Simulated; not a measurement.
# Simulated STM of Pd(332)

Wanted: filled- and empty-state images of Pd(332).

Method: plane-wave DFT, PBE, built-in PAW, in the first sound run; inputs show where later runs differ.

## 1. The structure

The cell holds 22 atoms: 22 Pd. Cell: a = 2.751 Å, b = 12.902 Å, c = 25.708 Å, α = 90.0°, β = 90.0°, γ = 90.0°. Vacuum lies along c.

## 2. Relaxing the slab

The structure is relaxed first, because levels and dipoles at a surface follow the positions of the outer atoms.

The input, input.yaml:

```yaml
crystal:
  lattice:
    - [2.75064538, 0.0, 0.0]
    - [0.0, 12.90167043, 0.0]
    - [0.0, 0.0, 25.7081832595]
  atoms:
    - { symbol: Pd, position: [0.5, 0.54545455, 0.3306340209] }
    - { symbol: Pd, position: [0.0, 0.72727273, 0.3467641141] }
    - { symbol: Pd, position: [0.5, 0.90909091, 0.3628942074] }
    - { symbol: Pd, position: [0.0, 0.09090909, 0.3790243006] }
    - { symbol: Pd, position: [0.5, 0.27272727, 0.3951543939] }
    - { symbol: Pd, position: [0.0, 0.45454545, 0.4112844871] }
    - { symbol: Pd, position: [0.5, 0.63636364, 0.4274145804] }
    - { symbol: Pd, position: [0.0, 0.81818182, 0.4435446736] }
    - { symbol: Pd, position: [0.5, 0.0, 0.4596747669] }
    - { symbol: Pd, position: [0.0, 0.18181818, 0.4758048601] }
    - { symbol: Pd, position: [0.5, 0.36363636, 0.4919349534] }
    - { symbol: Pd, position: [0.0, 0.54545455, 0.5080650466] }
    - { symbol: Pd, position: [0.5, 0.72727273, 0.5241951399] }
    - { symbol: Pd, position: [0.0, 0.90909091, 0.5403252331] }
    - { symbol: Pd, position: [0.5, 0.09090909, 0.5564553264] }
    - { symbol: Pd, position: [0.0, 0.27272727, 0.5725854196] }
    - { symbol: Pd, position: [0.5, 0.45454545, 0.5887155129] }
    - { symbol: Pd, position: [0.0, 0.63636364, 0.6048456061] }
    - { symbol: Pd, position: [0.5, 0.81818182, 0.6209756994] }
    - { symbol: Pd, position: [0.0, 0.0, 0.6371057926] }
    - { symbol: Pd, position: [0.5, 0.18181818, 0.6532358859] }
    - { symbol: Pd, position: [0.0, 0.36363636, 0.6693659791] }
kpoints:
  mp_grid: { grid: [10, 3, 1] }
hamiltonian:
  xc: pbe
scf:
  occupations: { method: fermi_dirac, width: 0.1 }
  convergence: { dr2_threshold: 1.0e-08 }
efield:
  axis: 3
  dipole_correction: true
  ramp_position: 0.97
  ramp_width: 0.06
relax:
  f_tol: 0.015
  max_steps: 90
  constraints: [{ sites: [0, 1, 2, 3, 4, 5, 6] }]
output:
  write_potential: true
  write_density: true
  volumetric_format: npy
```

Launch:

```sh
> dft run input.yaml --threads 4 --pin off --max-ram 12288MiB --backend cpu --events-out ev --progress --plain --runs-dir out
```

Numbers of over 12 decimals in the logs are rounded to 6 here.

Output:

```text
Engine: dft, x86_64-unknown-linux-gnu
Pseudopotentials: kind: paw
Pseudopotential: Pd, paw, valence charge 18, recommended cutoff 420 eV (normal), Pd.paw
Functional definition: PBE
  parameter kappa = 0.804
  parameter beta = 0.066725
  exchange = pbe_x(kappa = kappa, mu = beta*pi^2/3)
  correlation = pbe_c(beta = beta)
Crystal: 22 atoms, lattice volume = 912.330 Å³
Basis set: ecut = 420 eV, 17915 PW (Γ), exchange–correlation on 40×180×360 points (8 copies of the dense FFT grid, shifted against one another)
Bands: 238, of which v1, the nominal top of the filled ones, is band 198 counted from 1 (197 counted from 0)
Symmetry: 2 space group operations
k-points: 12 of 30 (time reversal used)
Non-local potential: Pd, projectors of the file, l = 0: 2, l = 1: 2, l = 2: 2, l = 3: 1
PAW form: soft (Blöchl's): semilocal exchange-correlation on the pseudo side does not see the compensation charge
PAW one-centre angular grid: Pd, 590 points (default); XC on 64 Gauss nodes
Initial density: superposition of atomic densities (neutral atoms: chi_scale 0, normalization atom), corrected by the library's trained network
Initial wavefunctions: pseudopotential atomic-orbital guess
Functional: x = pbe(κ = 0.804, μ = 0.219515), c = pbe(β = 0.066725)
SCF iter   1: F=—  HF=-153396.998900 eV  |F-HF|=—  |Δ(HF+E_count)|=         —  Δρ=9.61e-3  dr2=5.95e0  ethr=1.77e-3  p=0.000 e·Å  D=2.84e-10 V/Å  ΔV_dip=-0.00 eV  dr2_dipole=5.82e-8  V_vac-E_F(+/−)=4.78/4.78 eV  ⟨swp⟩=7.5  Hψ=12084  notcnv=0  defer=158
efield: sawtooth ramp at fractional position 0.9700 (set: `efield.ramp_position`, or a place that a band, a saddle search or an elastic batch's reference lends), width 0.0600; the density the first Hamiltonian is built on has a dipole p = 0.000 e·Å; the dipole correction subtracts the counter field D = 2.84e-10 V/Å, which shifts the + side's vacuum level by -0.00 eV against the − side's; the planar-averaged density in the ramp window peaks in size at 6.4e-6 e/Å³
preconditioner: auto → LDOS  [metal: Δε(μ)=0.002 eV  Ē_g=6.901 eV  σ=0.100 eV  W_gap=0.00  n_scr=164 (ndim 8)  ℏωp=18.2 eV  f_vac=0.596  D(μ)=44.24/eV (n_scr^D=406)  β→1.0]
SCF iter   2: F=—  HF=-153396.901250 eV  |F-HF|=—  |Δ(HF+E_count)|=   9.76e-2  Δρ=6.39e-3  dr2=5.67e-1  ethr=1.50e-3  p=0.000 e·Å  D=6.17e-6 V/Å  ΔV_dip=-0.00 eV  dr2_dipole=4.73e-8  V_vac-E_F(+/−)=5.08/5.08 eV  ⟨swp⟩=2.0  Hψ=3400  notcnv=0  defer=257
SCF iter   3: F=—  HF=-153396.857725 eV  |F-HF|=—  |Δ(HF+E_count)|=   4.35e-2  Δρ=2.36e-3  dr2=3.68e-1  ethr=1.43e-4  p=-0.000 e·Å  D=-4.25e-6 V/Å  ΔV_dip=0.00 eV  dr2_dipole=2.01e-7  V_vac-E_F(+/−)=5.01/5.01 eV  ⟨swp⟩=2.0  Hψ=4101  notcnv=0  defer=258
SCF iter   4: F=—  HF=-153396.848883 eV  |F-HF|=—  |Δ(HF+E_count)|=   8.84e-3  Δρ=8.38e-4  dr2=1.27e-2  ethr=9.28e-5  p=0.000 e·Å  D=3.09e-6 V/Å  ΔV_dip=-0.00 eV  dr2_dipole=5.09e-8  V_vac-E_F(+/−)=5.07/5.07 eV  ⟨swp⟩=1.0  Hψ=2598  notcnv=0  defer=258
SCF iter   5: F=—  HF=-153396.850083 eV  |F-HF|=—  |Δ(HF+E_count)|=   1.20e-3  Δρ=3.05e-4  dr2=2.30e-3  ethr=3.20e-6  p=-0.000 e·Å  D=-2.97e-6 V/Å  ΔV_dip=0.00 eV  dr2_dipole=1.18e-8  V_vac-E_F(+/−)=5.07/5.07 eV  ⟨swp⟩=2.0  Hψ=3940  notcnv=0  defer=258
SCF iter   6: F=—  HF=-153396.850413 eV  |F-HF|=—  |Δ(HF+E_count)|=   3.30e-4  Δρ=1.08e-4  dr2=3.71e-4  ethr=5.82e-7  p=0.000 e·Å  D=1.67e-6 V/Å  ΔV_dip=-0.00 eV  dr2_dipole=1.75e-8  V_vac-E_F(+/−)=5.06/5.06 eV  ⟨swp⟩=1.2  Hψ=2621  notcnv=0  defer=258
SCF iter   7: F=—  HF=-153396.850431 eV  |F-HF|=—  |Δ(HF+E_count)|=   1.74e-5  Δρ=5.01e-5  dr2=5.59e-5  ethr=9.37e-8  p=-0.000 e·Å  D=-1.65e-7 V/Å  ΔV_dip=0.00 eV  dr2_dipole=2.26e-10  V_vac-E_F(+/−)=5.06/5.06 eV  ⟨swp⟩=1.6  Hψ=2730  notcnv=0  defer=258
SCF iter   8: F=—  HF=-153396.850582 eV  |F-HF|=—  |Δ(HF+E_count)|=   1.51e-4  Δρ=1.41e-5  dr2=4.13e-6  ethr=1.41e-8  p=0.000 e·Å  D=2.82e-8 V/Å  ΔV_dip=-0.00 eV  dr2_dipole=2.44e-10  V_vac-E_F(+/−)=5.07/5.07 eV  ⟨swp⟩=2.2  Hψ=3690  notcnv=0  defer=258
SCF iter   9: F=—  HF=-153396.850074 eV  |F-HF|=—  |Δ(HF+E_count)|=   5.08e-4  Δρ=1.04e-5  dr2=1.86e-6  ethr=1.04e-9  p=-0.000 e·Å  D=-3.99e-7 V/Å  ΔV_dip=0.00 eV  dr2_dipole=1.33e-11  V_vac-E_F(+/−)=5.07/5.07 eV  ⟨swp⟩=2.2  Hψ=4276  notcnv=0  defer=226
SCF iter  10: F=—  HF=-153396.850074 eV  |F-HF|=—  |Δ(HF+E_count)|=   2.05e-7  Δρ=4.11e-6  dr2=3.14e-7  ethr=4.71e-10  p=0.000 e·Å  D=1.45e-7 V/Å  ΔV_dip=-0.00 eV  dr2_dipole=6.30e-15  V_vac-E_F(+/−)=5.07/5.07 eV  ⟨swp⟩=2.1  Hψ=3948  notcnv=0  defer=226
SCF iter  11: F=—  HF=-153396.850074 eV  |F-HF|=—  |Δ(HF+E_count)|=   6.96e-8  Δρ=2.71e-6  dr2=1.18e-7  ethr=7.92e-11  p=-0.000 e·Å  D=-1.67e-7 V/Å  ΔV_dip=0.00 eV  dr2_dipole=2.88e-12  V_vac-E_F(+/−)=5.07/5.07 eV  ⟨swp⟩=2.1  Hψ=3983  notcnv=0  defer=226
SCF iter  12: F=—  HF=-153396.850074 eV  |F-HF|=—  |Δ(HF+E_count)|=   8.46e-8  Δρ=1.12e-6  dr2=3.67e-8  ethr=2.99e-11  p=0.000 e·Å  D=5.49e-8 V/Å  ΔV_dip=-0.00 eV  dr2_dipole=4.46e-12  V_vac-E_F(+/−)=5.07/5.07 eV  ⟨swp⟩=2.1  Hψ=3965  notcnv=0  defer=226
SCF iter  13: F=-153396.850074 eV  HF=-153396.850074 eV  |F-HF|=8.03e-9  |Δ(HF+E_count)|=   2.10e-8  Δρ=4.58e-7  dr2=4.90e-9  ethr=2.53e-12  p=-0.000 e·Å  D=-8.12e-10 V/Å  ΔV_dip=0.00 eV  dr2_dipole=1.12e-13  V_vac-E_F(+/−)=5.07/5.07 eV  ⟨swp⟩=7.0  Hψ=18752  notcnv=0
SCF 1 converged in 13 iterations: F = -153396.850074 eV  dr2 = 4.90e-9
  greatest PAW one-centre occupation: 0.999 electrons in one spin orbital (limit 2), on the Pd atom at site 21 (counted from 0), in its partial waves of l = 0
relax step   1: F+E_penalty+E_count = -153396.85007418 eV  Δ(F+E_penalty+E_count) = +0.000e0 eV  max|allowed force component| = 4.867e-1 eV/Å  Δτ_max = 0.0000 Å  (13 SCF iters, accepted)
Initial density: handed on by an earlier stage of this run
Initial wavefunctions: those handed on with the density
iter 1 solved again at ethr=4.83e-4 eV; its pass at ethr=3.10e-3 eV (dr2=1.91e0 eV) is discarded
SCF iter   1: F=—  HF=-153397.361423 eV  |F-HF|=—  |Δ(HF+E_count)|=         —  Δρ=1.33e-2  dr2=1.80e0  ethr=4.83e-4  p=0.000 e·Å  D=6.88e-8 V/Å  ΔV_dip=-0.00 eV  dr2_dipole=2.69e-1  V_vac-E_F(+/−)=5.08/5.08 eV  ⟨swp⟩=1.3  Hψ=10031  notcnv=0  defer=231
[...]
preconditioner: auto → LDOS  [metal: Δε(μ)=0.008 eV  Ē_g=6.916 eV  σ=0.100 eV  W_gap=0.02  n_scr=164 (ndim 8)  ℏωp=18.2 eV  f_vac=0.591  D(μ)=44.36/eV (n_scr^D=410)  β→1.0]
SCF iter   2: F=—  HF=-153397.016988 eV  |F-HF|=—  |Δ(HF+E_count)|=   5.03e-3  Δρ=8.49e-4  dr2=6.86e-3  ethr=6.01e-6  p=-0.004 e·Å  D=-8.39e-4 V/Å  ΔV_dip=0.02 eV  dr2_dipole=2.00e-5  V_vac-E_F(+/−)=5.10/5.08 eV  ⟨swp⟩=2.3  Hψ=5606  notcnv=0  defer=255
SCF iter   3: F=—  HF=-153397.014741 eV  |F-HF|=—  |Δ(HF+E_count)|=   2.25e-3  Δρ=2.71e-4  dr2=6.40e-4  ethr=1.73e-6  p=-0.003 e·Å  D=-6.65e-4 V/Å  ΔV_dip=0.02 eV  dr2_dipole=3.55e-7  V_vac-E_F(+/−)=5.09/5.08 eV  ⟨swp⟩=2.5  Hψ=4771  notcnv=0  defer=255
SCF iter   4: F=—  HF=-153397.014569 eV  |F-HF|=—  |Δ(HF+E_count)|=   1.72e-4  Δρ=5.92e-5  dr2=7.13e-5  ethr=1.62e-7  p=-0.004 e·Å  D=-7.69e-4 V/Å  ΔV_dip=0.02 eV  dr2_dipole=8.78e-7  V_vac-E_F(+/−)=5.10/5.08 eV  ⟨swp⟩=2.8  Hψ=5106  notcnv=0  defer=255
SCF iter   5: F=—  HF=-153397.014754 eV  |F-HF|=—  |Δ(HF+E_count)|=   1.85e-4  Δρ=2.63e-5  dr2=1.86e-5  ethr=1.80e-8  p=-0.004 e·Å  D=-7.56e-4 V/Å  ΔV_dip=0.02 eV  dr2_dipole=7.07e-7  V_vac-E_F(+/−)=5.10/5.08 eV  ⟨swp⟩=2.2  Hψ=3926  notcnv=0  defer=255
SCF iter   6: F=—  HF=-153397.014259 eV  |F-HF|=—  |Δ(HF+E_count)|=   4.95e-4  Δρ=1.36e-5  dr2=3.91e-6  ethr=4.70e-9  p=-0.004 e·Å  D=-7.61e-4 V/Å  ΔV_dip=0.02 eV  dr2_dipole=9.61e-8  V_vac-E_F(+/−)=5.10/5.08 eV  ⟨swp⟩=1.4  Hψ=2614  notcnv=0  defer=255
SCF iter   7: F=—  HF=-153397.014260 eV  |F-HF|=—  |Δ(HF+E_count)|=   7.95e-7  Δρ=5.46e-6  dr2=6.53e-7  ethr=9.87e-10  p=-0.004 e·Å  D=-7.63e-4 V/Å  ΔV_dip=0.02 eV  dr2_dipole=9.22e-9  V_vac-E_F(+/−)=5.10/5.08 eV  ⟨swp⟩=1.8  Hψ=3617  notcnv=0  defer=255
SCF iter   8: F=—  HF=-153397.014261 eV  |F-HF|=—  |Δ(HF+E_count)|=   3.04e-7  Δρ=1.79e-6  dr2=9.50e-8  ethr=1.65e-10  p=-0.004 e·Å  D=-7.63e-4 V/Å  ΔV_dip=0.02 eV  dr2_dipole=9.23e-9  V_vac-E_F(+/−)=5.10/5.08 eV  ⟨swp⟩=1.2  Hψ=2619  notcnv=0  defer=255
SCF iter   9: F=—  HF=-153397.014261 eV  |F-HF|=—  |Δ(HF+E_count)|=   6.43e-8  Δρ=9.24e-7  dr2=2.81e-8  ethr=2.40e-11  p=-0.004 e·Å  D=-7.62e-4 V/Å  ΔV_dip=0.02 eV  dr2_dipole=1.90e-9  V_vac-E_F(+/−)=5.10/5.08 eV  ⟨swp⟩=2.5  Hψ=3966  notcnv=0  defer=255
SCF iter  10: F=-153397.014261 eV  HF=-153397.014261 eV  |F-HF|=6.49e-9  |Δ(HF+E_count)|=   3.33e-8  Δρ=4.75e-7  dr2=4.84e-9  ethr=2.53e-12  p=-0.004 e·Å  D=-7.62e-4 V/Å  ΔV_dip=0.02 eV  dr2_dipole=6.74e-11  V_vac-E_F(+/−)=5.10/5.08 eV  ⟨swp⟩=8.4  Hψ=16733  notcnv=0
SCF 4 converged in 10 iterations: F = -153397.014261 eV  dr2 = 4.84e-9
relax step   4: F+E_penalty+E_count = -153397.01426061 eV  Δ(F+E_penalty+E_count) = -1.087e-3 eV  max|allowed force component| = 9.147e-3 eV/Å  Δτ_max = 0.0276 Å  (10 SCF iters, accepted)
NSCF: frozen V_eff on 12 k-points
the band table was solved once a step of the walk had ended and its energy, with any forces and stress, was formed, with the checks that follow a solve (12966 applications of the Hamiltonian). They found nothing against the state; the energy, forces and stress were not computed again (output.eigenvalues in the input reference)
SCF converged after 10 iterations
Free energy (F): -153397.014261 eV
Harris-Foulkes:  -153397.014261 eV  (|F-HF|=6.49e-9)
Internal energy: -153395.594789 eV  (E = F + TS)
E sigma→0 (E₀):  -153396.304525 eV
Entropy (-TS):   -1.419472 eV (-64.521 meV/atom)
Fermi energy:    3.763250 eV
Dipole field:    D = -0.000767 V/Å  (p = -0.003867 e·Å, saw-weighted, corrected)
Work function:   Φ+ = 5.0964 eV   Φ− = 5.0767 eV
Levels:          The Fermi level and band energies are counted from a zero that moves with the ramp; work functions are not
--- Per-component energies (eV) ---
  E_band       = -9255.596609
  E_kinetic    = 11293.134629
  E_local      = -736079.148754  (includes V_loc(G=0)·N_el)
  E_nonlocal   = 4785.787505
  E_hartree    = 361319.158590
  E_xc         = -3698.237328
  E_vxc        = -4637.762236  (∫ρ·V_xc dr)
  E_paw        = -82510.511146  (= ΣΔE_a)
  E_vpaw       = -7255.955591  (= ΣTr[D̂ρ^β])
  E_aug_tail   = 0.004871  (compensation charges beyond the density's cutoff)
  E_efield     = 0.000001  (sawtooth field / dipole correction)
  E_vefield    = 0.023108  (∫n·V_field dr)
  E_ewald      = 291494.216842
  E_smearing   = -1.419472  (= −TS)
  E_closure    = 0.000000  (closes the sum)
  Σ components = -153397.014261   (vs F -153397.014261, Δ=0.00e0)
--- Forces (eV/Å), atoms counted from 1 ---
  atom   1  Pd     0.00000000     0.04686037     0.11081113
  atom   2  Pd    -0.00000000     0.16841980    -0.18132727
  atom   3  Pd    -0.00000000    -0.00493269    -0.01847169
  atom   4  Pd     0.00000000     0.03890990    -0.00619337
  atom   5  Pd    -0.00000000    -0.01713861    -0.08902319
  atom   6  Pd    -0.00000000    -0.25087320    -0.21689359
  atom   7  Pd     0.00000000     0.00142540     0.39884134
  atom   8  Pd     0.00000000     0.00089788     0.00023371
  atom   9  Pd    -0.00000000     0.00021152     0.00117646
  atom  10  Pd    -0.00000000     0.00001787     0.00053189
  atom  11  Pd    -0.00000000     0.00085595     0.00208538
  atom  12  Pd     0.00000000     0.00061619    -0.00055897
  atom  13  Pd     0.00000000     0.00377084     0.00035259
  atom  14  Pd     0.00000000     0.00273982     0.00102419
  atom  15  Pd     0.00000000     0.00248426     0.00043584
  atom  16  Pd    -0.00000000    -0.00100361     0.00103154
  atom  17  Pd    -0.00000000    -0.00217174     0.00003094
  atom  18  Pd    -0.00000000    -0.00234326    -0.00209059
  atom  19  Pd    -0.00000000    -0.00213728    -0.00281833
  atom  20  Pd     0.00000000     0.00258859    -0.00055163
  atom  21  Pd     0.00000000     0.00165370    -0.00140052
  atom  22  Pd    -0.00000000     0.00914674     0.00276404
  max |Σ_I F_I| component: 1.01e-5 eV/Å
--- Band table (eV; the first three rows and the last of 12) ---
  k-point 0: bands = [... 194 lower, 3.5819, 3.6079, 3.6162, 3.6479, 3.6579, 3.6730, 3.6962, 3.7040, ... 36 higher]
  k-point 1: bands = [... 194 lower, 3.4903, 3.5207, 3.5460, 3.5631, 3.6768, 3.6877, 3.7044, 3.7225, ... 36 higher]
  k-point 2: bands = [... 194 lower, 3.4346, 3.4515, 3.4744, 3.5949, 3.5989, 3.6074, 3.6294, 3.6870, ... 36 higher]
  k-point 11: bands = [... 194 lower, 3.9652, 3.9652, 3.9727, 3.9817, 5.8148, 5.8213, 6.2043, 6.2085, ... 36 higher]
--- Relaxed structure (4 steps of the walk, 4 accepted, 0 SCFs on fresh bases) ---
  F+E_penalty+E_count = -153397.01426061 eV   max|allowed force component| = 9.147e-3 eV/Å
  atoms:
    - { symbol: Pd, position: [0.5, 0.54545455, 0.330634] }
    - { symbol: Pd, position: [0.0, 0.72727273, 0.3467641141] }
    - { symbol: Pd, position: [0.5, 0.909091, 0.362894] }
    - { symbol: Pd, position: [0.0, 0.09090909, 0.379024] }
    - { symbol: Pd, position: [0.5, 0.27272727, 0.395154] }
    - { symbol: Pd, position: [0.0, 0.454545, 0.411284] }
    - { symbol: Pd, position: [0.5, 0.636364, 0.427415] }
    - { symbol: Pd, position: [2.363119870747466e-18, 0.819237, 0.445822] }
    - { symbol: Pd, position: [0.5, 0.00230085, 0.462148] }
    - { symbol: Pd, position: [2.688894993389655e-18, 0.185350, 0.478396] }
    - { symbol: Pd, position: [0.5, 0.368653, 0.494032] }
    - { symbol: Pd, position: [3.93464690167871e-18, 0.549010, 0.511857] }
    - { symbol: Pd, position: [0.5, 0.729620, 0.527784] }
    - { symbol: Pd, position: [4.223620515619802e-18, 0.911632, 0.544396] }
    - { symbol: Pd, position: [0.5, 0.094638, 0.560378] }
    - { symbol: Pd, position: [3.457271653976905e-18, 0.279335, 0.575917] }
    - { symbol: Pd, position: [0.5, 0.464813, 0.595892] }
    - { symbol: Pd, position: [7.592506848681094e-18, 0.644216, 0.612163] }
    - { symbol: Pd, position: [0.5, 0.823486, 0.627860] }
    - { symbol: Pd, position: [6.8313932732872135e-18, 0.00352028, 0.643689] }
    - { symbol: Pd, position: [0.5, 0.183118, 0.658926] }
    - { symbol: Pd, position: [3.427020121424862e-18, 0.363927, 0.672669] }
```

It took 4.5 min on 4 threads of Intel Xeon Platinum 8488C (Sapphire Rapids), shared host; peak memory 4.6 GiB.

Relaxation path:

| step | energy less that of the first step (eV) | largest force component (eV/Å) |
| --- | --- | --- |
| 1 | 0.0000 | 0.4867 |
| 2 | -0.1563 | 0.0852 |
| 3 | -0.1631 | 0.0230 |
| 4 | -0.1642 | 0.0091 |

The run keeps the 2 symmetry operations that it works with, so distortions that break them were not tested.

The atoms that moved most (Å):

| atom | dx | dy | dz | length |
| --- | --- | --- | --- | --- |
| Pd17 | 0.000 | 0.132 | 0.184 | 0.227 |
| Pd18 | 0.000 | 0.101 | 0.188 | 0.214 |
| Pd19 | 0.000 | 0.068 | 0.177 | 0.190 |
| Pd20 | 0.000 | 0.045 | 0.169 | 0.175 |
| Pd21 | 0.000 | 0.017 | 0.146 | 0.147 |
| Pd16 | 0.000 | 0.085 | 0.086 | 0.121 |
| Pd15 | 0.000 | 0.048 | 0.101 | 0.112 |
| Pd14 | 0.000 | 0.033 | 0.105 | 0.110 |

Numbers from this step:

- energy at zero smearing: -153396.3045 eV
- work function, upper face: 5.096 eV
- dipole along the normal: -0.003867 e·Å

The relaxation took 4 steps and lowered the energy by 0.16 eV; the largest force on the free atoms ends at 0.0091 eV/Å.

The work function of the upper face is 5.10 eV.

(Continued in part 2 of 3.)

[Logs are printed without paths, hosts, clocks, repeated set-up lines and the standing remarks that a program may print on its own settings, such as how far it seeks lower states.]

[Hosts, paths, dates, database ids (printed as entryN), source tags and the programs' standing remarks are cut or masked in the printed files.]
